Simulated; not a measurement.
# Simulated STM of Ru(0001)-(2x1)-Se, fcc site, part 2 of 3

Wanted: filled- and empty-state images of Ru(0001)-(2x1)-Se, fcc site.

Plane-wave DFT, PBE-D3(BJ), built-in PAW (the session's first sound run).

So far. Step 2 (Relaxation): The work function of the upper face is 4.42 eV.

### Step 3. Band densities for the images

This step: plane-wave DFT, PBE-D3(BJ), built-in PAW; Tersoff-Hamann images.

In the Tersoff-Hamann model the current follows the density of the states between the Fermi level and the bias, at the tip's place. That density is a faint tail, so the mesh is dense, empty bands are added and converged tightly, and narrow windows give the spectrum.

Input file input.yaml:

```yaml
crystal:
  lattice:
    - [5.4, 0.0, 0.0]
    - [1.35, 2.3382685902, 0.0]
    - [0.0, 0.0, 25.6352504499]
  atoms:
    - { symbol: Ru, position: [0.33333333, 0.66666667, 0.3315746814] }
    - { symbol: Ru, position: [0.83333333, 0.66666667, 0.3315746814] }
    - { symbol: Ru, position: [0.0, 0.0, 0.4149910695] }
    - { symbol: Ru, position: [0.5, 0.0, 0.4149910695] }
    - { symbol: Ru, position: [0.3341865806, 0.6658134194, 0.4984330822] }
    - { symbol: Ru, position: [0.8350607794, 0.6649392206, 0.4971176688] }
    - { symbol: Ru, position: [-0.0009984866, 0.0009984866, 0.5804709671] }
    - { symbol: Ru, position: [0.498247294, 0.001752706, 0.5793559351] }
    - { symbol: Se, position: [0.1962768358, 0.3037231642, 0.6572807927] }
kpoints:
  mp_grid: { grid: [12, 24, 1] }
hamiltonian:
  xc: pbe
  dispersion: d3bj
scf:
  occupations: { method: fermi_dirac, width: 0.05 }
  convergence: { dr2_threshold: 1.0e-09 }
  n_extra_bands: 20
efield:
  axis: 3
  dipole_correction: true
  ramp_position: 0.97
  ramp_width: 0.06
output:
  band_densities:
    - { e_range: [-0.1, 0] }
    - { e_range: [-0.5, 0] }
    - { e_range: [-1.0, 0] }
    - { e_range: [0, 0.1] }
    - { e_range: [0, 0.5] }
    - { e_range: [0, 1.0] }
    - { e_range: [-2.0, -1.8] }
    - { e_range: [-1.8, -1.6] }
    - { e_range: [-1.6, -1.4] }
    - { e_range: [-1.4, -1.2] }
    - { e_range: [-1.2, -1.0] }
    - { e_range: [-1.0, -0.8] }
    - { e_range: [-0.8, -0.6] }
    - { e_range: [-0.6, -0.4] }
    - { e_range: [-0.4, -0.2] }
    - { e_range: [-0.2, 0.0] }
    - { e_range: [0.0, 0.2] }
    - { e_range: [0.2, 0.4] }
    - { e_range: [0.4, 0.6] }
    - { e_range: [0.6, 0.8] }
    - { e_range: [0.8, 1.0] }
    - { e_range: [1.0, 1.2] }
    - { e_range: [1.2, 1.4] }
    - { e_range: [1.4, 1.6] }
    - { e_range: [1.6, 1.8] }
    - { e_range: [1.8, 2.0] }
  band_residual_tolerance: 0.0001
  dos: { projected: true, e_range: [-5, 4] }
  write_potential: true
  write_density: true
  volumetric_format: npy
```

Launch:

```
> dft run input.yaml --threads 4 --pin off --max-ram 6144MiB --backend cpu --events-out ev --progress --plain --runs-dir out
```

Numbers of over 12 decimals in the logs are rounded to 6 here.

Output:

```text
[...]
Crystal: 9 atoms, lattice volume = 323.687 Å³
Basis set: ecut = 420 eV, 6327 PW (Γ)
Bands: 92, of which v1, the nominal top of the filled ones, is band 72 counted from 1 (71 counted from 0)
Symmetry: 2 space group operations
[...]
k-points: 85 of 288 (time reversal used)
[...]
SCF iter   1: F=—  HF=-52500.670660 eV  |F-HF|=—  |Δ(HF+E_count)|=         —  Δρ=1.92e-2  dr2=2.00e1  ethr=1.77e-3  p=0.110 e·Å  D=6.14e-2 V/Å  ΔV_dip=-1.57 eV  dr2_dipole=7.58e0  V_vac-E_F(+/−)=3.33/4.90 eV  ⟨swp⟩=7.7  Hψ=32481  notcnv=0  defer=264
[...]
SCF iter  11: F=-52500.303819 eV  HF=-52500.303819 eV  |F-HF|=9.97e-10  |Δ(HF+E_count)|=   6.77e-9  Δρ=4.52e-7  dr2=6.95e-10  ethr=1.00e-12  p=0.042 e·Å  D=2.36e-2 V/Å  ΔV_dip=-0.61 eV  dr2_dipole=5.42e-11  V_vac-E_F(+/−)=4.42/5.03 eV  ⟨swp⟩=17.8  Hψ=38200  notcnv=0
SCF 1 converged in 11 iterations: F = -52500.303819 eV  dr2 = 6.95e-10
[...]
NSCF: frozen V_eff on 57 k-points
efield: sawtooth ramp at fractional position 0.9700 (kept from the solve that this one continues, or follows in the run), width 0.0600; the density the first Hamiltonian is built on has a dipole p = 0.042 e·Å; the dipole correction subtracts the counter field D = 2.36e-2 V/Å, which shifts the + side's vacuum level by -0.61 eV against the − side's; the planar-averaged density in the ramp window peaks in size at 6.0e-6 e/Å³
[...]
SCF converged after 11 iterations
Free energy (F): -52500.303819 eV
[...]
Internal energy: -52500.223881 eV  (E = F + TS)
E sigma→0 (E₀):  -52500.263850 eV
Entropy (-TS):   -0.079938 eV (-8.882 meV/atom)
Fermi energy:    5.801528 eV
Dipole field:    D = 0.023650 V/Å  (p = 0.042305 e·Å, saw-weighted, corrected)
Work function:   Φ+ = 4.4198 eV   Φ− = 5.0261 eV
[...]
--- Band table (eV; the first three rows and the last of 85) ---
  k-point 0: bands = [... 68 lower, 5.0374, 5.6251, 5.8654, 5.8868, 5.9679, 6.6176, 6.6358, 6.6579, ... 16 higher]
  k-point 1: bands = [... 68 lower, 4.9574, 5.5726, 5.8011, 5.8632, 5.9247, 6.2043, 6.6335, 6.7442, ... 16 higher]
  k-point 2: bands = [... 68 lower, 4.8422, 5.3537, 5.5373, 5.7205, 5.8259, 6.0317, 6.2760, 6.6325, ... 16 higher]
  k-point 84: bands = [... 68 lower, 5.0633, 5.3528, 5.8316, 5.8678, 6.0208, 6.2385, 6.6713, 6.8107, ... 16 higher]
--- Band densities, each state counted as filled ---
  window                                       electrons  max residual (eV)  cut levels
  e_range: [-0.1, 0]                            1.069444             4.0e-6           0
  e_range: [-0.5, 0]                            4.347222             4.0e-6           0
  e_range: [-1, 0]                              8.986111             4.0e-6           0
  e_range: [0, 0.1]                             1.062500             1.2e-5           0
  e_range: [0, 0.5]                             4.326389             2.6e-5           0
  e_range: [0, 1]                               9.951389             4.4e-5           0
  e_range: [-2, -1.8]                           2.576389             3.0e-6           0
  e_range: [-1.8, -1.6]                         2.659722             3.0e-6           0
  e_range: [-1.6, -1.4]                         2.347222             2.9e-6           0
  e_range: [-1.4, -1.2]                         2.027778             3.0e-6           0
  e_range: [-1.2, -1]                           2.104167             3.0e-6           0
  e_range: [-1, -0.8]                           1.791667             2.9e-6           0
  e_range: [-0.8, -0.6]                         1.895833             2.9e-6           0
  e_range: [-0.6, -0.4]                         1.798611             3.0e-6           0
  e_range: [-0.4, -0.2]                         1.708333             2.9e-6           0
  e_range: [-0.2, 0]                            1.791667             4.0e-6           0
  e_range: [0, 0.2]                             1.881944             2.1e-5           0
  e_range: [0.2, 0.4]                           1.541667             2.6e-5           0
  e_range: [0.4, 0.6]                           1.847222             3.8e-5           0
  e_range: [0.6, 0.8]                           2.270833             4.4e-5           0
  e_range: [0.8, 1]                             2.409722             3.4e-5           0
  e_range: [1, 1.2]                             2.861111             3.4e-5           0
  e_range: [1.2, 1.4]                           2.722222             3.3e-5           0
  e_range: [1.4, 1.6]                           2.743056             3.0e-5           0
  e_range: [1.6, 1.8]                           2.131944             2.8e-5           0
  e_range: [1.8, 2]                             0.805556             1.8e-5           0
```

Elapsed: 1.9 min, on 4 threads of Intel Xeon Platinum 8559C (Emerald Rapids), shared host; peak memory 2.8 GiB.

Reading the cycles: dr2 is the Hartree energy of the density residual (eV), the measure of convergence; HF is the Harris–Foulkes estimate of the energy, which meets the free energy F at convergence.

Numbers from this step:

```
energy at zero smearing        : -52500.2638 eV
work function, upper face      : 4.420 eV
work function, lower face      : 5.026 eV
dipole along the normal        : 0.04231 e·Å
decay constant at -0.1 V       : 1.263 Å⁻¹
decay constant at -0.5 V       : 1.283 Å⁻¹
decay constant at -1 V         : 1.287 Å⁻¹
decay constant at +0.1 V       : 1.288 Å⁻¹
decay constant at +0.5 V       : 1.175 Å⁻¹
decay constant at +1 V         : 1.148 Å⁻¹
step between the vacuum levels : -0.6063 eV
```

Tip height over the top atom over a1 and a2. Constant current at the density 1.838e-05 e/Å^3, sample bias +0.1 V.

Ten even steps from '0' (1.61 Å) to '9' (2.73 Å):
```
78999999887643222456
78999999887643223456
78999999887643223456
78999999887643223456
78999999887643223467
88999999887643223567
88999999887643223567
88999999887543223567
88999999887542123467
88999999887542113467
88999999887542112467
88999999887542002457
88999999887542002457
88999999887542001356
78999999887642001356
78999999887642001356
78999999887642101356
78999999887643101346
78999999887643112356
78999999887643212356
```
Columns: a1 from 0 to 0.95; rows upwards: a2 from 0 to 0.95.

Tip height over the top atom over a1 and a2. Constant current at the density 2.082e-04 e/Å^3, sample bias +1 V.

Ten even steps from '_' (1.87 Å) to '@' (2.71 Å):
```
##%%%%@@@@@@@@@@%%##**++--::..::--==++**
##%%%%@@@@@@@@%%%%##**++==::::::--==++**
##%%%%@@@@@@@@%%%%##**++--::::::--==**##
##%%@@@@@@@@@@%%%%##**++--::::::--++**##
%%%%@@@@@@@@@@%%%%##**++--::::::==++**##
%%%%@@@@@@@@@@%%%%##**==--::::::==++**##
%%%%@@@@@@@@@@%%####**==--::..::==++**##
%%@@@@@@@@@@@@%%####++==--::..::--++**##
%%@@@@@@@@@@@@%%####++==--....::--++**##
%%@@@@@@@@@@@@%%%%##++==::..__..--++**##
%%@@@@@@@@@@@@%%%%##++==::..__..--==**##
%%@@@@@@@@@@@@%%%%##++==::..__..::==**##
%%@@@@@@@@@@@@@@%%##**==::..____::==**##
%%@@@@@@@@@@@@@@%%##**==::..____::==++##
%%%%@@@@@@@@@@@@%%##**==--..____..--++##
##%%@@@@@@@@@@@@%%##**==--..____..--++**
##%%@@@@@@@@@@@@%%##**++--..____..--++**
##%%@@@@@@@@@@@@%%##**++--::__..::--++**
##%%@@@@@@@@@@@@%%##**++--::....::--++**
##%%@@@@@@@@@@@@%%##**++--::....::==++**
```
Columns: a1 from 0 to 0.95; rows upwards: a2 from 0 to 0.95.

Tip height over the top atom over a1 and a2. Constant current at the density 6.393e-06 e/Å^3, sample bias +1 V.

Ten even steps from '_' (3.82 Å) to '@' (4.11 Å):
```
##%%@@@@@@@@%%%%**++==::..____..::--++**
##%%@@@@@@@@%%%%**++==::..____..::--++**
##%%@@@@@@@@%%##**++==::..____..::--++**
##%%@@@@@@@@%%##**++==::..____..::--++**
##%%@@@@@@@@%%##**++==::..____..::--++**
%%%%@@@@@@@@%%##**++--::..____..::==++**
%%%%@@@@@@@@%%##**++--::..____..::==++**
%%@@@@@@@@@@%%##**++--::..____..::==++**
%%@@@@@@@@@@%%##**++--::..____..::--++**
%%@@@@@@@@@@%%##**++--::..____..::--++**
%%@@@@@@@@@@%%##**++--::________::--++**
%%@@@@@@@@@@%%%%**++--::________::--++**
%%@@@@@@@@@@@@%%**++--::________..--++**
%%@@@@@@@@@@@@%%**++--::..______..--++**
##%%@@@@@@@@@@%%**++==::..______..--++**
##%%@@@@@@@@@@%%**++==::..______..--==**
##%%@@@@@@@@@@%%##++==::..______..--==**
##%%@@@@@@@@@@%%##++==::..______..--==**
##%%@@@@@@@@@@%%##++==::..______..--==**
##%%@@@@@@@@%%%%**++==::..____..::--==**
```
Columns: a1 from 0 to 0.95; rows upwards: a2 from 0 to 0.95.

Tip height over the top atom over a1 and a2. Constant current at the density 1.970e-05 e/Å^3, sample bias -0.1 V.

Values in Å, 12 rows by 16 columns, each cell a mean:
```
2.44 2.57 2.66 2.72 2.73 2.71 2.66 2.58 2.44 2.29 2.13 1.97 1.90 1.95 2.09 2.26
2.46 2.57 2.66 2.71 2.73 2.71 2.66 2.58 2.44 2.29 2.13 1.99 1.94 2.02 2.15 2.30
2.48 2.58 2.66 2.71 2.73 2.71 2.66 2.58 2.44 2.29 2.12 1.99 1.96 2.06 2.19 2.33
2.50 2.60 2.67 2.72 2.73 2.71 2.66 2.58 2.44 2.28 2.11 1.97 1.96 2.08 2.22 2.36
2.51 2.61 2.67 2.72 2.73 2.71 2.66 2.58 2.44 2.28 2.10 1.94 1.93 2.06 2.23 2.37
2.52 2.61 2.68 2.72 2.73 2.71 2.66 2.58 2.43 2.27 2.08 1.91 1.87 2.02 2.21 2.37
2.52 2.61 2.68 2.72 2.73 2.71 2.66 2.58 2.43 2.27 2.07 1.87 1.79 1.95 2.17 2.36
2.51 2.61 2.68 2.72 2.73 2.71 2.66 2.58 2.44 2.27 2.07 1.84 1.71 1.86 2.11 2.33
2.49 2.60 2.68 2.72 2.73 2.71 2.66 2.58 2.44 2.28 2.07 1.84 1.66 1.77 2.05 2.29
2.47 2.59 2.67 2.72 2.73 2.71 2.66 2.58 2.44 2.28 2.09 1.86 1.67 1.72 1.98 2.25
2.45 2.58 2.67 2.72 2.73 2.71 2.66 2.57 2.44 2.29 2.10 1.90 1.73 1.77 1.98 2.22
2.44 2.57 2.67 2.72 2.73 2.71 2.66 2.57 2.44 2.29 2.12 1.94 1.82 1.86 2.02 2.23
```
Columns: a1 from 0 to 0.95; rows upwards: a2 from 0 to 0.95.

Density over a1 and a2. Constant height 4 Å over the top atom, sample bias -0.1 V.

Ten even steps from '0' (2.25 × 1e-7 e/Å³) to '9' (6.79 × 1e-7 e/Å³):
```
46789998764321000012
46789998764321000013
46789998764321000013
46789998764321000113
46789999764321000123
46789999764321000123
46789999764321000123
46789999764321000123
46789999764321000123
46789998764321000123
46789998764321000023
46789998764320000013
46789998764320000013
46789998764320000013
46789998764321000013
46789998764321000013
46789998764321000012
46789998764321000012
46789998764321000012
46789998764321000012
```
Columns: a1 from 0 to 0.95; rows upwards: a2 from 0 to 0.95.

Table of local density of states 4 A over the top atom by energy, zero at the Fermi level; values in e/(Å³ eV):

| energy (eV) | mean over the cell | over Se (atom 9) | over Ru (atom 7) |
| --- | --- | --- | --- |
| -1.90 | 1.5e-6 | 2.7e-6 | 1.5e-6 |
| -1.70 | 1.4e-6 | 2.6e-6 | 1.5e-6 |
| -1.50 | 2.5e-6 | 4.6e-6 | 3.1e-6 |
| -1.30 | 4.0e-6 | 7.1e-6 | 4.9e-6 |
| -1.10 | 3.7e-6 | 6.6e-6 | 4.6e-6 |
| -0.90 | 2.9e-6 | 4.5e-6 | 3.2e-6 |
| -0.70 | 2.9e-6 | 4.8e-6 | 3.4e-6 |
| -0.50 | 3.8e-6 | 6.2e-6 | 4.7e-6 |
| -0.30 | 2.5e-6 | 3.4e-6 | 2.5e-6 |
| -0.10 | 3.9e-6 | 5.4e-6 | 3.7e-6 |
| -0.05 | 4.5e-6 | 6.5e-6 | 4.3e-6 |
| 0.05 | 3.8e-6 | 5.6e-6 | 3.9e-6 |
| 0.10 | 3.8e-6 | 5.5e-6 | 3.6e-6 |
| 0.30 | 8.8e-6 | 1.3e-5 | 1.0e-5 |
| 0.50 | 6.0e-6 | 7.9e-6 | 6.5e-6 |
| 0.70 | 4.2e-6 | 4.6e-6 | 4.7e-6 |
| 0.90 | 9.2e-6 | 1.1e-5 | 1.1e-5 |
| 1.10 | 3.2e-5 | 4.0e-5 | 3.4e-5 |
| 1.30 | 2.8e-5 | 3.8e-5 | 3.0e-5 |
| 1.50 | 2.7e-5 | 3.3e-5 | 2.8e-5 |
| 1.70 | 4.6e-5 | 5.9e-5 | 5.0e-5 |
| 1.90 | 3.7e-5 | 5.2e-5 | 4.1e-5 |

States from -0.1 to 0 eV. Planar mean of the window's density against height over the top atom:

| height over the top atom (Å) | planar mean of the window's density (e/Å³) |
| --- | --- |
| 1.50 | 2.4e-4 |
| 1.75 | 1.3e-4 |
| 2.00 | 6.9e-5 |
| 2.25 | 3.7e-5 |
| 2.50 | 2.0e-5 |
| 2.75 | 1.1e-5 |
| 3.00 | 5.6e-6 |
| 3.25 | 3.0e-6 |
| 3.50 | 1.6e-6 |
| 3.75 | 8.4e-7 |
| 4.00 | 4.5e-7 |
| 4.25 | 2.4e-7 |
| 4.50 | 1.3e-7 |
| 4.75 | 6.8e-8 |
| 5.00 | 3.6e-8 |
| 5.25 | 1.9e-8 |
| 5.50 | 1.1e-8 |
| 5.75 | 5.7e-9 |
| 6.00 | 3.1e-9 |
| 6.25 | 1.7e-9 |
| 6.50 | 9.3e-10 |
| 6.75 | 5.1e-10 |
| 7.00 | 2.9e-10 |

Projected DOS per atom over height of the atomic layer and energy from the Fermi level. Layers: Ru2 Ru2 Ru2 Ru2 Se from below.

Ten even steps from '_' (0.19 states/eV) to '@' (2.59 states/eV), each cell a mean:
```
________..
__________
__________
__________
________..
----==--..
==**##==..
**++++==__
==--::--__
++--::==..
++::::==__
++::::--__
++----==..
**====++__
@@++++++__
++++++++..
++++**++..
::::--==::
======----
======--::
====--==::
--==--==--
```
Columns: height of the atomic layer (Å) from 8.5 to 16.8; rows upwards: energy from the Fermi level (eV) from -4.97 to 3.92.

Band density in the ca plane at fractional y = 0.000, with atoms of Ru within 0.2 Å of it.

Ten even steps from '0' (0.000 Å⁻³) to '9' (0.072 Å⁻³), each cell a mean:
```
00000036651000000157841000000000000000000000
00000013220000000132320000000000000000000000
11110000000001100000000000000000000000000000
11321000000002210000000000000000000000000000
01110001100001100011110000000000000000000000
00000024420000000155631000000000000000000000
00000036641000000049720000000000000000000000
00000024541000000278720000000000000000000000
00000012210000000132420000000000000000000000
11110000000001100000000001000000000000000000
11221000000001210000000011000000000000000000
11110001110001100011110000000000000000000000
00000024431000000164530000000000000000000000
00000136741000000169720000000000000000000000
```
Columns run along c (16.0 Å, from fractional 0.31 to 0.93 of the cell), rows up along a (5.4 Å). Atoms in or near the plane, at fractional coordinates: Ru at (0.41, 0.00), Ru at (0.41, 0.50), Ru at (0.58, 0.00), Ru at (0.58, 0.50).

Band density in the ca plane at fractional y = 0.000, with atoms of Ru within 0.2 Å of it.

Ten even steps from '0' (0.00 Å⁻³) to '9' (0.29 Å⁻³), each cell a mean:
```
00000035531000000157741000000000000000000000
01000012210000000123320000000000000000000000
11210000000001100000000000000000000000000000
12221000000001100000000000000000000000000000
11110001100001100011210000000000000000000000
00000023420000000145631000000000000000000000
00000135541000000049720000000000000000000000
00000024531000000278610000000000000000000000
01000012210000000143310000000000000000000000
11210000000001100000000001000000000000000000
12221000000001110000000011000000000000000000
11110001100001100011110000000000000000000000
00000013321000000155520000000000000000000000
00000025641000000169720000000000000000000000
```
Columns run along c (16.0 Å, from fractional 0.31 to 0.93 of the cell), rows up along a (5.4 Å). Atoms in or near the plane, at fractional coordinates: Ru at (0.41, 0.00), Ru at (0.41, 0.50), Ru at (0.58, 0.00), Ru at (0.58, 0.50).

Band density in the ca plane at fractional y = 0.000, with atoms of Ru within 0.2 Å of it.

Ten even steps from '0' (0.00 Å⁻³) to '9' (0.54 Å⁻³), each cell a mean:
```
00000025531000000158741000000000000000000000
01100012310000000133320000000000000000000000
12221000000011100001100000000000000000000000
12221000000011110000000000000000000000000000
11110001110001100012210000000000000000000000
00000024421000000145631000000000000000000000
00000135641000000149720000000000000000000000
00000025531000000278620000000000000000000000
11100012310000000133310000000000000000000000
12221000000001100001100011000000000000000000
12221000000001110000000011000000000000000000
11110001110000000011110001000000000000000000
00000014421000000155630000000000000000000000
00000025631000000159730000000000000000000000
```
Columns run along c (16.0 Å, from fractional 0.31 to 0.93 of the cell), rows up along a (5.4 Å). Atoms in or near the plane, at fractional coordinates: Ru at (0.41, 0.00), Ru at (0.41, 0.50), Ru at (0.58, 0.00), Ru at (0.58, 0.50).

By hand: a state at energy E under a flat barrier decays with κ = 0.512 √(barrier in eV) Å⁻¹. For the window at +0.1 V the mean barrier is 4.42 − (+0.05) = 4.37 eV, so κ = 1.07 Å⁻¹ for states at the zone centre; the fit gives 1.29 Å⁻¹. It is larger, as for states with momentum along the surface, which decay faster.

Over the biases and setpoints the corrugation runs from 0.29 to 1.2 Å.

(Part 2 of 3 ends here.)

[Logs are printed without paths, hosts, clocks, repeated set-up lines and the standing remarks that a program may print on its own settings, such as how far it seeks lower states.]

[Hosts, paths, dates, database ids (printed as entryN), source tags and the programs' standing remarks are cut or masked in the printed files.]
